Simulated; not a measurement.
Consider Nb(110).

The cell holds 13 atoms: 13 Nb. Cell: a = 2.858 Å, b = 2.858 Å, c = 46.001 Å, α = 90.0°, β = 90.0°, γ = 70.5°. Vacuum lies along c.

```xyz
13
Lattice="2.3335 -1.6500 0.0000 2.3335 1.6500 0.0000 0.0000 0.0000 46.0014" Properties=species:S:1:pos:R:3
Nb    0.0000    0.0000    9.2429
Nb    2.3335    0.0000   11.4247
Nb    0.0000    0.0000   13.7329
Nb    2.3335    0.0000   16.0004
Nb    0.0000    0.0000   18.3338
Nb    2.3335    0.0000   20.6673
Nb    0.0000    0.0000   23.0007
Nb    2.3335    0.0000   25.3342
Nb    0.0000    0.0000   27.6676
Nb    2.3335    0.0000   30.0011
Nb    0.0000    0.0000   32.2685
Nb    2.3335    0.0000   34.5767
Nb    0.0000    0.0000   36.7585
```

Method: plane-wave DFT, PBEsol, built-in PAW. Settings: cutoff 420 eV, 14×14×1 k-mesh, Fermi-Dirac occupations, smearing width 0.05 eV, surface Nb(110), 13 layers, PAW set soft 2. The in-plane lattice is held at a typed value, so part of the relaxation answers the strain against the functional's own lattice constant. Image-potential states are missing at this level, since the potential falls off too fast in the vacuum.

Q: Give the density of states against energy at this level of theory.

An odd count of 169 valence electrons without spin polarisation leaves states at the Fermi level. The most distinct maxima of the density of states lie at -2.72, -1.65, -1.55, -1.32 and -0.12 eV, the highest at -1.55 eV.

The density of states has structure finer than the step of the table below, so its rows give means over 0.2 eV, whole bins alone (the curve runs from -8 to 1.45 eV). Peaks (eV: height): -2.72: 19.7, -1.65: 27.1, -1.55: 31.3, -1.32: 28.5, -0.83: 17.9, -0.12: 24.0.

Density of states against energy, zero at the Fermi level; means over each step:

```tsv
energy (eV)	density of states (states/eV a cell)
-6.0	0.00109
-5.8	0.201
-5.6	0.438
-5.4	0.665
-5.2	0.745
-5.0	1.01
-4.8	1.10
-4.6	1.38
-4.4	1.53
-4.2	1.90
-4.0	2.24
-3.8	3.52
-3.6	10.2
-3.4	12.8
-3.2	13.9
-3.0	15.4
-2.8	18.9
-2.6	18.4
-2.4	16.7
-2.2	12.0
-2.0	7.38
-1.8	9.70
-1.6	24.3
-1.4	27.7
-1.2	20.4
-1.0	15.4
-0.8	15.4
-0.6	16.4
-0.4	21.7
-0.2	22.9
0.0	19.8
0.2	14.8
0.4	10.9
0.6	8.24
0.8	7.30
1.0	6.79
1.2	7.35
```

Wall times in the study that this comes from, which may hold more runs than are used here (Nb, 13 atoms, k-mesh 14×14×1), all on 4 threads of AMD EPYC 9R14 (Zen 4), shared host:

| run | level | cutoff | runs | wall time |
| --- | --- | --- | --- | --- |
| relaxation of atoms | PBEsol | 420 eV | 1 | 2.7 min |
| SCF, bands and DOS | PBEsol | 420 eV | 1 | 2.2 min |
| SCF and bands | PBE, spin-orbit | 420 eV | 2 | 14 to 18 min each |
| SCF, bands and DOS (altered settings) | PBEsol | 250.3 eV | 1 | 65 s |

[Logs are printed without paths, hosts, clocks, repeated set-up lines and the standing remarks that a program may print on its own settings, such as how far it seeks lower states.]

[Hosts, paths, dates, database ids (printed as entryN), source tags and the programs' standing remarks are cut or masked in the printed files.]

[Maps of the electrostatic potential energy from the program leave out the sawtooth potential of an applied field or a dipole correction, so their vacuum need not be flat; planar profiles and work functions include it.]
